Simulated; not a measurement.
**Generalised stacking fault on (110) of a LiCl-LiBr solid solution (56 atoms): a short ab initio trajectory**

Aim: follow generalised stacking fault on (110) of a LiCl-LiBr solid solution (56 atoms) for a short time with forces from DFT, then look at structure and electrons in the last frame.

Main program and level: unnamed code; Kohn-Sham DFT, PBE, PAW (set soft_2), plane waves.

Most raw output is cut from this account.

**1. The starting structure**

The cell holds 56 atoms: 28 Li, 10 Br and 18 Cl. Its edges and angles: a = 7.448 Å, b = 5.266 Å, c = 26.269 Å, α = 90.0°, β = 89.3°, γ = 90.0°. It derives from LiCl and LiBr. Rock-salt LiCl lattice (a = 5.2663 Å, the value set for the mixture), cell with z along [110], 2 x 1 x 7 periods; the third cell vector is tilted by 0.083 of 1/2[1-10] and lengthened by 0.2 Å, so the cell holds one fault; displaced by a Gaussian of 0.01 Å; 10 of 28 Cl sites given to Br at random (lattice constant by Vegard's rule between LiCl and LiBr).

Before any run, some limits are plain. The cell is under 6 Å thick along one periodic direction, so every atom has periodic images of itself close by, which move with it. The host structure and its lattice constant were typed by rule, without a check against the phase diagram.

**2. Single point at the start**

The forces at the start show how far the geometry lies from a minimum of this functional.

input.yaml

```yaml
crystal:
  lattice:
    - [7.44767, 0.0, 0.0]
    - [0.0, 5.2663, 0.0]
    - [0.31034, 0.0, 26.26686]
  atoms:
    - { symbol: Li, position: [0.96046, 0.00218, 0.992] }
    - { symbol: Br, position: [0.74691, 0.0014, 0.07085] }
    - { symbol: Li, position: [0.99447, 0.99891, 0.14148] }
    - { symbol: Cl, position: [0.73999, 0.00223, 0.21221] }
    - { symbol: Li, position: [0.9891, 0.00101, 0.28303] }
    - { symbol: Cl, position: [0.73439, 0.00063, 0.35393] }
    - { symbol: Li, position: [0.9809, 0.00064, 0.42515] }
    - { symbol: Cl, position: [0.72934, 0.00185, 0.49638] }
[... 44 atom lines left out ...]
    - { symbol: Li, position: [0.7174, 0.50001, 0.77954] }
    - { symbol: Br, position: [0.46231, 0.50152, 0.85002] }
    - { symbol: Li, position: [0.71054, 0.49745, 0.92088] }
    - { symbol: Br, position: [0.45781, 0.50399, 0.99235] }
kpoints:
  mp_grid: { grid: [1, 2, 1] }
hamiltonian:
  xc: pbe
scf:
  occupations: { method: fermi_dirac, width: 0.05 }
output:
  forces: true
```

Launch:

```
$ dft run input.yaml --threads 4 --pin off --max-ram 8192MiB --backend cpu --events-out ev --progress --plain --runs-dir out
```

Elapsed: 7.7 s, on 4 threads of Arm Neoverse V2, shared host; peak memory 2.2 GiB; 30 s of CPU time.

Numbers from this run:

- free energy: -53087.0163 eV
- free energy per atom: -947.9824 eV/atom
- SCF cycles: 7
- r.m.s. force component: 0.09114 eV/Å
- longest force: 0.2928 eV/Å
- Fermi energy: 4.826 eV

The r.m.s. force component of 0.091 eV/Å sets the starting point.

Neighbours are counted within 2.93 Å (Li-Cl), 2.90 Å (Li-Br).

Length of the force by element and coordination:

```tsv
element	coordination	atoms	mean length of the force (eV/Å)	spread	least	most
Br	all	10	0.120	0.0842	0.0241	0.293
Br	5	3	0.240	0.043	0.188	0.293
Br	6	7	0.0694	0.0251	0.0241	0.108
Cl	all	18	0.0636	0.0238	0.0314	0.110
Cl	5	1	0.0416	0	0.0416	0.0416
Cl	6	17	0.0648	0.0239	0.0314	0.110
Li	all	28	0.177	0.0886	0.0096	0.269
Li	5	4	0.231	0.0158	0.208	0.251
Li	6	24	0.168	0.0924	0.0096	0.269
```

**3. Dynamics started at 400 K**

A Nosé–Hoover thermostat steers the temperature while disturbing the dynamics little. The time step is 1.0 fs.

input.yaml: that of step 2 with these lines changed.

```diff
@@ -15 +15,8 @@
   forces: true
+md:
+  timestep: 1.0
+  n_steps: 86
+  ensemble: nvt_nose_hoover
+  temperature: 400
+  initial_velocities: maxwell_boltzmann
+  seed: 1743
```

It took 6.1 min on 4 threads; peak memory 2.4 GiB; 24 min of CPU time.

The program notes that it switched symmetry off.

The trajectory, sampled:

```tsv
time (fs)	T (K)	potential (meV/atom)	conserved (meV/atom)
0.0	400	0.0	0.00
6.0	383	2.2	0.00
11.0	357	5.4	0.00
17.0	319	10.4	0.00
23.0	277	15.8	0.00
29.0	236	21.1	0.01
34.0	208	24.9	0.01
40.0	184	28.2	0.01
46.0	174	29.8	0.01
52.0	177	29.8	0.01
57.0	186	29.1	0.01
63.0	201	27.9	0.00
69.0	217	26.6	0.00
75.0	231	25.7	0.00
80.0	239	25.4	0.00
86.0	245	25.5	0.01
```

Mean square displacement from the first frame to the last: Li 0.12 Å², Br 0.060 Å², Cl 0.065 Å².

The mean square displacement by time lag:

```tsv
time lag (fs)	Br (Å²)	Cl (Å²)	Li (Å²)
1.0	1.1e-5	1.8e-5	7.4e-5
2.0	4.2e-5	7.3e-5	2.9e-4
4.0	1.7e-4	2.9e-4	0.00116
6.0	3.8e-4	6.4e-4	0.00258
8.0	6.8e-4	0.00112	0.00453
9.0	8.6e-4	0.00141	0.00569
11.0	0.00129	0.00207	0.00836
13.0	0.00179	0.00284	0.0115
15.0	0.00239	0.00371	0.0150
16.0	0.00271	0.00418	0.0169
18.0	0.00343	0.00519	0.0209
20.0	0.00423	0.00628	0.0252
22.0	0.00510	0.00745	0.0297
23.0	0.00557	0.00805	0.0321
25.0	0.00657	0.00931	0.0369
27.0	0.00764	0.0106	0.0418
29.0	0.00879	0.0120	0.0467
30.0	0.00939	0.0127	0.0492
32.0	0.0106	0.0141	0.0541
34.0	0.0120	0.0155	0.0590
36.0	0.0134	0.0169	0.0638
37.0	0.0141	0.0177	0.0661
39.0	0.0156	0.0192	0.0707
41.0	0.0172	0.0206	0.0750
43.0	0.0188	0.0222	0.0791
```

Over the second half of 86 fs the temperature averages 206 K, rising from about 176 to 239 K (means over the first and last quarter of that half). The conserved energy stays within 0.0071 meV/atom, peak to peak. From first frame to last Li has the largest mean square displacement, 0.12 Å² at the end; the farthest move is 0.73 Å. The mean temperature of 206 K lies well off the 400 K of the input, so the thermostat hasn't yet brought the run to equilibrium. The count of bonds goes from 168 in the first frame to 164 in the last, by one set of cutoffs: 4 pairs passed out of them and 0 came within. The run spans 0.09 ps, too short for its means to be equilibrium values.

**4. Distances and neighbours late in the run**

The g(r) is a mean over the second half; what follows it is taken at the last frame.

Bonds before and after, by the cutoffs listed below:

```tsv
pair	bonds before	bonds after	mean before (Å)	mean after (Å)	spread before (Å)	spread after (Å)
Li-Cl	108	104	2.637	2.600	0.038	0.158
Li-Br	60	60	2.648	2.713	0.081	0.168
```

Density 2.63 g/cm³, 18.40 Å³ an atom.

Mean of 16 frames. g(r), total and by pair (bins of 0.2 Å):

```tsv
r (Å)	total	Li-Li	Li-Cl	Li-Br	Cl-Cl	Cl-Br	Br-Br
2.10	0.01	0.00	0.04	0.00	0.00	0.00	0.00
2.30	0.81	0.00	2.42	0.16	0.00	0.00	0.00
2.50	1.97	0.00	4.92	2.21	0.00	0.00	0.00
2.70	2.35	0.00	3.66	6.53	0.00	0.00	0.00
2.90	0.96	0.00	1.63	2.46	0.00	0.00	0.00
3.10	0.17	0.03	0.21	0.53	0.00	0.00	0.00
3.30	0.47	1.39	0.20	0.00	0.30	0.22	0.09
3.50	1.58	3.18	0.00	0.00	3.96	2.95	1.43
3.70	2.16	3.54	0.00	0.00	5.76	4.17	6.30
3.90	1.54	2.58	0.13	0.05	2.67	3.58	4.92
4.10	0.63	1.41	0.14	0.44	0.29	0.97	0.53
4.30	0.68	0.35	1.20	0.99	0.14	0.10	0.00
4.50	0.98	0.15	2.08	1.52	0.04	0.00	0.00
4.70	0.71	0.11	1.29	1.46	0.04	0.00	0.00
4.90	0.43	0.24	0.56	0.79	0.18	0.31	0.00
5.10	0.39	0.64	0.17	0.30	0.51	0.57	0.00
5.30	0.95	1.47	0.25	0.10	2.37	1.18	3.31
5.50	0.71	0.39	1.11	0.86	0.19	0.66	0.21
5.70	1.34	0.36	2.65	2.12	0.02	0.14	0.00
5.90	1.71	0.34	3.19	3.22	0.10	0.10	0.00
6.10	1.66	1.43	2.04	2.52	1.16	0.53	0.46
6.30	1.56	1.93	0.78	1.01	2.38	2.67	2.97
6.50	1.39	2.21	0.17	0.18	2.99	3.01	2.82
6.70	0.77	1.48	0.03	0.00	1.44	1.79	1.33
6.90	0.30	0.81	0.00	0.00	0.29	0.40	0.64
7.10	0.19	0.51	0.00	0.01	0.31	0.27	0.06
7.30	0.47	0.93	0.08	0.10	0.84	0.79	0.40
7.50	0.95	1.11	0.56	0.56	1.58	1.41	2.00
```

Bonds by pair of elements; cutoffs follow the first minimum of g(r), held within bounds set by covalent radii, and pairs that aren't listed don't count as bonded:

```tsv
pair A-B	cutoff (Å)	bonds	mean length (Å)	spread (Å)	shortest (Å)	B about A	A about B
Li-Cl	3.06	104	2.6	0.158	2.25	3.71	5.78
Li-Br	3.3	60	2.71	0.168	2.33	2.14	6
```

How many atoms have how many bonded neighbours:

```tsv
element	mean	5	6
Br	6	0	10
Cl	5.78	4	14
Li	5.86	4	24
```

Bond angles (no mean is given where the spread exceeds 20°):

```tsv
angle	count	mean (°)	spread (°)
Li-Cl-Li	250	-	-
Br-Li-Cl	172	-	-
Cl-Li-Cl	170	-	-
Li-Br-Li	150	-	-
Br-Li-Br	58	-	-
```

Bond length by coordination (bonds to H left out):

```tsv
element	coordination	atoms	mean bond length (Å)
Cl	5	4	2.55
Cl	6	14	2.61
Li	5	4	2.63
Li	6	24	2.64
```

Counting bonds as in the table, all Br atoms have 6, 78 % of Cl atoms have 6 and 86 % of Li atoms have 6 bonded neighbours.

**5. Single point at the last frame**

The last frame is solved once more, with the analyses that the dynamics left out.

input.yaml

```yaml
crystal:
  lattice:
    - [7.44767, 0.0, 0.0]
    - [0.0, 5.2663, 0.0]
    - [0.31034, 0.0, 26.26686]
  atoms:
    - { symbol: Li, position: [0.99305, 0.99631, 0.98824] }
    - { symbol: Br, position: [0.76207, 0.97843, 0.06605] }
    - { symbol: Li, position: [0.00319, 0.00783, 0.15677] }
    - { symbol: Cl, position: [0.75824, 0.02746, 0.21291] }
    [... 46 atom lines left out ...]
    - { symbol: Li, position: [0.72777, 0.50333, 0.63322] }
    - { symbol: Br, position: [0.47758, 0.54422, 0.70164] }
    - { symbol: Li, position: [0.72156, 0.53755, 0.7777] }
    - { symbol: Br, position: [0.46199, 0.48987, 0.84346] }
    - { symbol: Li, position: [0.74659, 0.54948, 0.91731] }
    - { symbol: Br, position: [0.4861, 0.46393, 0.99409] }
kpoints:
  mp_grid: { grid: [2, 3, 1] }
hamiltonian:
  xc: pbe
scf:
  occupations: { method: fermi_dirac, width: 0.05 }
output:
  forces: true
  stress: true
  populations: true
  dos:
    method: { smearing: { sigma: 0.1 } }
    de: 0.1
    projected: { site_lists: { Br: [Br], Cl: [Cl], Li: [Li] } }
  eigenvalues: true
  write_density: true
  write_potential: true
  volumetric_format: npy
  elf: true
```

It took 51 s on 4 threads; peak memory 3 GiB.

Numbers from this run:

```
free energy                                      : -53087.9822 eV
free energy per atom                             : -947.9997 eV/atom
SCF cycles                                       : 7
pressure                                         : 1.247 GPa
r.m.s. force component                           : 0.2467 eV/Å
longest force                                    : 0.9834 eV/Å
Fermi energy                                     : 4.896 eV
gap (highest filled to lowest empty level) : 4.991 eV
spilling of the projection                       : 0.006408
```

Neighbours are counted within 3.06 Å (Li-Cl), 3.30 Å (Li-Br), the cutoffs taken from the dynamics.

Length of the force by element and coordination:

```tsv
element	coordination	atoms	mean length of the force (eV/Å)	spread	least	most
Br	all	10	0.565	0.245	0.167	0.983
Cl	all	18	0.431	0.175	0.15	0.967
Cl	5	4	0.416	0.0452	0.366	0.488
Cl	6	14	0.435	0.197	0.15	0.967
Li	all	28	0.256	0.159	0.0175	0.642
Li	5	4	0.399	0.179	0.181	0.641
Li	6	24	0.233	0.142	0.0175	0.642
```

Löwdin charges by element and coordination (they lack the spilled electrons, 0.032 e an atom on average):

```tsv
element	coordination	atoms	mean charge (e)	spread	least	most
Br	all	10	-0.547	0.0052	-0.554	-0.538
Cl	all	18	-0.629	0.0042	-0.637	-0.622
Cl	5	4	-0.633	0.0027	-0.637	-0.63
Cl	6	14	-0.627	0.0036	-0.635	-0.622
Li	all	28	0.664	0.0134	0.632	0.692
Li	5	4	0.659	0.0193	0.642	0.692
Li	6	24	0.664	0.012	0.632	0.685
```

States in the cell by windows of 1 eV, zero at the Fermi level; the larger projections on atomic orbitals stand beside the total:

```tsv
from (eV)	to (eV)	total	Cl p	Br p	Li s
-14	-7	0.0	0.0	0.0	0.0
-7	-6	2.6	2.0	0.4	0.2
-6	-5	49.4	32.7	12.3	3.5
-5	-4	51.8	35.9	13.8	1.2
-4	-3	57.9	31.5	25.3	0.4
-3	-2	6.2	1.1	5.0	0.0
-2	2	0.0	0.0	0.0	0.0
2	3	0.8	0.0	0.0	0.5
3	4	16.0	0.5	0.4	6.3
4	5	36.8	0.8	0.5	12.6
```

Between -26 and -14 eV lie 56 more states.

The stored curve holds about 224 of the 280 electrons; the rest, give or take the few that broadening carries across the Fermi level, lie in deeper levels below its range.

The levels nearest the highest filled one (over half full), pooled over k-points and spins:

```tsv
level less the highest filled one (eV)	occupation
-0.352	2
-0.274	2
-0.259	2
-0.258	2
-0.104	2
0	2
4.99	0
5.35	0
5.53	0
5.75	0
5.81	0
5.84	0
```

Electrostatic potential energy in the ca plane at fractional y = 0.002, with atoms of Li and Br and Cl within 0.2 Å of it. With pseudopotentials it is smooth inside the atoms' cores, unlike the true potential.

Ten even steps from '0' (-52 eV) to '9' (8 eV), each cell a mean:
```
99999964579999997336899998535799999863379999
99999987899999997546999998534799999975689999
43689999998668999878988899767899999998899989
00169999984125899999743589989998668999998545
00059999972003899998510169999985214899996202
00169999984114899998510169999983002799995101
44689999997558999999732479999985114899997313
99999988999999998899987899999998667999999767
99999866799999975689999999877899999999999999
99999633689999863369999999744689999998678999
99999744689999974479999999733589999986457999
99999877899999987789999999865799999986457999
99999999999889999999865799988999999998778999
64479999997436899999500169999999878999999855
20028999984102799998200049999998424799998411
00017999984002799998300059999996201599998300
30038999997335899999732489999996201599998511
75579998899889999999988899999998535799999865
99999975689999999889999999999999988987899999
99999853479999998657999999877999999964579999
```
Columns run along c (16.0 Å, from fractional 0.05 to 0.66 of the cell; values clipped at the 3rd and 97th percentile), rows up along a (7.4 Å). Atoms in or near the plane, at fractional coordinates: Br at (0.07, 0.76), Li at (0.16, 0.00), Cl at (0.21, 0.76), Li at (0.30, 0.95), Cl at (0.36, 0.73), Li at (0.43, 0.93), Cl at (0.51, 0.71), Li at (0.57, 0.97), Cl at (0.63, 0.72), Li at (0.15, 0.50), Cl at (0.22, 0.23), Li at (0.28, 0.50), Br at (0.36, 0.25), Li at (0.44, 0.47) and more.

Valence density in the ca plane at fractional y = 0.002, with atoms of Li and Br and Cl within 0.2 Å of it. It is the smooth field of the valence electrons, not physical close to the nuclei.

Ten steps, logarithmic in the rise over the least value, from '0' (0.0 e/Å³) to '9' (7.4 e/Å³), each cell a mean:
```
00048840000003897100000266300000017982001001
21159951111111564112111499611111115761011111
43225521233321111234432378512333211211133332
65321012456542112456653223234565421001356653
66420013566653112566664210136666531002466665
56420013664664112565565210246646631002465465
65420013566653112466664200135666531002466665
54210012456542101345543100124565420001345653
22101321233321001123321000012333210111123332
10016872111100034111100045301111002673011110
11027983000000378510000289710000004996000000
32114651000000378411111278611122113784110000
54311100122221133223432134213444321221222210
55421001245542101245654210124666531012455421
45421002456664211356666310135656642124566642
55421002466665211366366420135646642124655653
55320002466665211356665310125666531124665653
43210001356654211245654210013455421123566642
21100001234442231123332100001232211112344421
00013310012223785101110000000011005751122111
```
Columns run along c (16.0 Å, from fractional 0.37 to 0.98 of the cell), rows up along a (7.4 Å). Atoms in or near the plane, at fractional coordinates: Li at (0.43, 0.93), Cl at (0.51, 0.71), Li at (0.57, 0.97), Cl at (0.63, 0.72), Li at (0.71, 0.90), Cl at (0.78, 0.71), Li at (0.85, 0.96), Cl at (0.93, 0.71), Li at (0.44, 0.47), Cl at (0.51, 0.19), Cl at (0.64, 0.21), Li at (0.71, 0.44), Cl at (0.78, 0.23), Li at (0.86, 0.46) and more.

Mean Löwdin charges: Br -0.55, Cl -0.63, Li +0.66 e (they miss 0.64 % of the electrons, so they add up to more than the cell's charge). The largest share in the top eV of filled states is Br p (62 % of the projected weight), and in the lowest eV of empty states Li s (71 % of the projected weight).

The surroundings of Li29, which has 5 bonded neighbours where the commonest count for Li is 6, nearest first, numbered as they follow in the input and with coordinates relative to it.

```tsv
atom	x	y	z	distance (Å)	bonds	Löwdin charge (e)	Fx	Fy	Fz (eV/Å)
Li29	0.00	0.00	0.00	0.00	5	0.64	-0.17	0.04	-0.05
Br44	1.87	0.34	1.61	2.49	6	-0.55	0.22	-0.60	0.16
Br16	-0.24	2.63	0.05	2.64	6	-0.55	0.43	0.39	-0.57
Cl30	-1.85	0.06	1.89	2.65	5	-0.63	0.18	0.17	-0.42
Br16	-0.24	-2.64	0.05	2.65	6	-0.55	0.43	0.39	-0.57
Br56	1.74	0.03	-2.12	2.74	6	-0.55	-0.55	0.77	-0.28
Cl42	-1.95	0.14	-2.55	3.21	5	-0.63	-0.12	0.03	0.40
Li31	-0.08	0.29	3.42	3.43	6	0.66	-0.01	-0.02	0.25
```

The column of bonds counts only the pairs Li-Cl within 3.06 Å, Li-Br within 3.30 Å; other neighbours, such as metal atoms beside each other in a compound, aren't counted, and periodic images can show an atom twice.

**6. Another try, on a changed input**

The input is spoilt on purpose; the run shows how that looks.

input.yaml, the sections that differ from step 5:

```yaml
scf:
  occupations: { method: fermi_dirac, width: 0.05 }
  mixing: { algorithm: anderson, beta: 0.005, ndim: 1 }
  max_iter: 80
output:
  forces: true
# crystal, kpoints, hamiltonian: as in step 5
```

Wall time 60 s (4 threads); peak memory 3.3 GiB.

Residual by cycle:

cycle, log10 residual and a bar from the least value:
```
        1       -2.4 #############################
        4       -2.4 ##############################
        7       -2.4 ###########################
        9       -2.5 #########################
       12       -2.5 #####################
       15       -2.5 ##################
       18       -2.5 ###############
       21       -2.5 ############
       24       -2.5 ########
       26       -2.5 ######
       29       -2.5 ###
       32       -2.6
```

The run was cut off at its time limit.

After 32 cycles the residual stands at 0.0027.

The change made on purpose: scf.mixing.algorithm = "anderson", scf.mixing.beta = 0.005 and scf.mixing.ndim = 1.

**7. Results**

```yaml
mean_temperature_second_half: 206.3 K
temperature_swing_second_half: 25.39 K
slope_of_the_conserved_energy_against_time_by_least_squares: 0.0407 meV/atom/ps
free_energy_per_atom: -947.9997 eV/atom
density: 2.63 g/cm³
pressure: 1.247 GPa
r_m_s_force_component: 0.2467 eV/Å
spacing_of_highest_filled_and_lowest_empty_level: 4.991 eV
wall_time_of_the_4_dft_runs: 8.1 min
```

**Reading.** Over the second half of 86 fs the temperature averages 206 K, rising from about 176 to 239 K (means over the first and last quarter of that half). The conserved energy stays within 0.0071 meV/atom, peak to peak. The mean temperature of 206 K lies well off the 400 K of the input, so the thermostat hasn't yet brought the run to equilibrium. The count of bonds goes from 168 in the first frame to 164 in the last, by one set of cutoffs: 4 pairs passed out of them and 0 came within. The run spans 0.09 ps, too short for its means to be equilibrium values. Counting bonds as in the table, all Br atoms have 6, 78 % of Cl atoms have 6 and 86 % of Li atoms have 6 bonded neighbours. Filled and empty levels are parted by 4.99 eV on the run's k-points; the mesh holds the band edges only if they fold onto it, so the gap at this level can be narrower or closed, while semilocal functionals tend to narrow gaps against experiment.

**Limits.** The dynamics ran on a 1×2×1 mesh and the single point on 2×3×1, so their forces and energies differ by that too. The pressure of a single frame lacks the kinetic term, about 0.15 GPa here.

[Logs are printed without paths, hosts, clocks, repeated set-up lines and the standing remarks that a program may print on its own settings, such as how far it seeks lower states.]

[Hosts, paths, dates, database ids (printed as entryN), source tags and the programs' standing remarks are cut or masked in the printed files.]
